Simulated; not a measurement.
Computed results, one entry a study.

```cif
data_cu9s
_symmetry_space_group_name_H-M 'P 1'
_symmetry_Int_Tables_number 1
_cell_length_a 3.6100
_cell_length_b 5.1053
_cell_length_c 23.0053
_cell_angle_alpha 90.000
_cell_angle_beta 90.000
_cell_angle_gamma 90.000
_cell_volume 423.99
loop_
_atom_site_label
_atom_site_type_symbol
_atom_site_fract_x
_atom_site_fract_y
_atom_site_fract_z
_atom_site_occupancy
Cu1 Cu 0.00000 0.00000 0.36948 1
Cu2 Cu 0.00000 0.50000 0.36948 1
Cu3 Cu 0.50000 0.25000 0.42496 1
Cu4 Cu 0.50000 0.75000 0.42496 1
Cu5 Cu 0.00000 0.00000 0.47233 1
Cu6 Cu 0.00000 0.50000 0.47846 1
Cu7 Cu 0.50000 0.25394 0.53013 1
Cu8 Cu 0.50000 0.74606 0.53013 1
Cu9 Cu 0.00000 0.00000 0.57399 1
S10 S 0.50000 0.00000 0.61768 1
_calc_subject 'Simulated STM of Cu(110)-(2x1)-S added row'
_calc_method 'plane-wave DFT, LDA, built-in PAW; Tersoff-Hamann images (and 1 further level or step)'
_calc_program 'unnamed code'
_calc_settings_of_one_run 'cutoff 420 eV, 16×12×1 k-mesh, Fermi-Dirac occupations, smearing width 0.05 eV, surface Cu(110)-(2x1)-S added row, biases (-0.2, -0.7, -1.5, 0.2, 0.7, 1.5) V, heights (3, 4.5) Å'
_calc_cost '4 runs, 7.4 min in all on 4 threads of Arm Neoverse V2, shared host (the runs of this entry)'
_calc_notes 'This run has no spin polarisation although its electron count is odd. The program’s warnings: published levels not confirmed and xc potential rough in thin density. The in-plane cell was held at the value typed in, not relaxed.'
_calc_work_function '5.80 eV'
_calc_filled_states_sample_bias_minus_0p2_v_setpoint_the_mean_density_at_3_a 'corrugation 1.4 Å, highest over S'
_calc_filled_states_sample_bias_minus_0p2_v_setpoint_the_mean_density_at_4p5_a 'corrugation 0.67 Å, highest over S'
_calc_filled_states_sample_bias_minus_0p7_v_setpoint_the_mean_density_at_3_a 'corrugation 1.4 Å, highest over S'
_calc_filled_states_sample_bias_minus_0p7_v_setpoint_the_mean_density_at_4p5_a 'corrugation 0.73 Å, highest over S'
_calc_filled_states_sample_bias_minus_1p5_v_setpoint_the_mean_density_at_3_a 'corrugation 1.3 Å, highest over S'
_calc_filled_states_sample_bias_minus_1p5_v_setpoint_the_mean_density_at_4p5_a 'corrugation 0.66 Å, highest over S'
_calc_empty_states_sample_bias_plus_0p2_v_setpoint_the_mean_density_at_3_a 'corrugation 1.3 Å, highest over S'
_calc_empty_states_sample_bias_plus_0p2_v_setpoint_the_mean_density_at_4p5_a 'corrugation 0.57 Å, highest over S'
_calc_empty_states_sample_bias_plus_0p7_v_setpoint_the_mean_density_at_3_a 'corrugation 1.1 Å, highest over S'
_calc_empty_states_sample_bias_plus_0p7_v_setpoint_the_mean_density_at_4p5_a 'corrugation 0.50 Å, highest over S'
_calc_empty_states_sample_bias_plus_1p5_v_setpoint_the_mean_density_at_3_a 'corrugation 1.4 Å, highest over S'
_calc_empty_states_sample_bias_plus_1p5_v_setpoint_the_mean_density_at_4p5_a 'corrugation 0.57 Å, highest over S'
```

[Logs are printed without paths, hosts, clocks, repeated set-up lines and the standing remarks that a program may print on its own settings, such as how far it seeks lower states.]

[Hosts, paths, dates, database ids (printed as entryN), source tags and the programs' standing remarks are cut or masked in the printed files.]
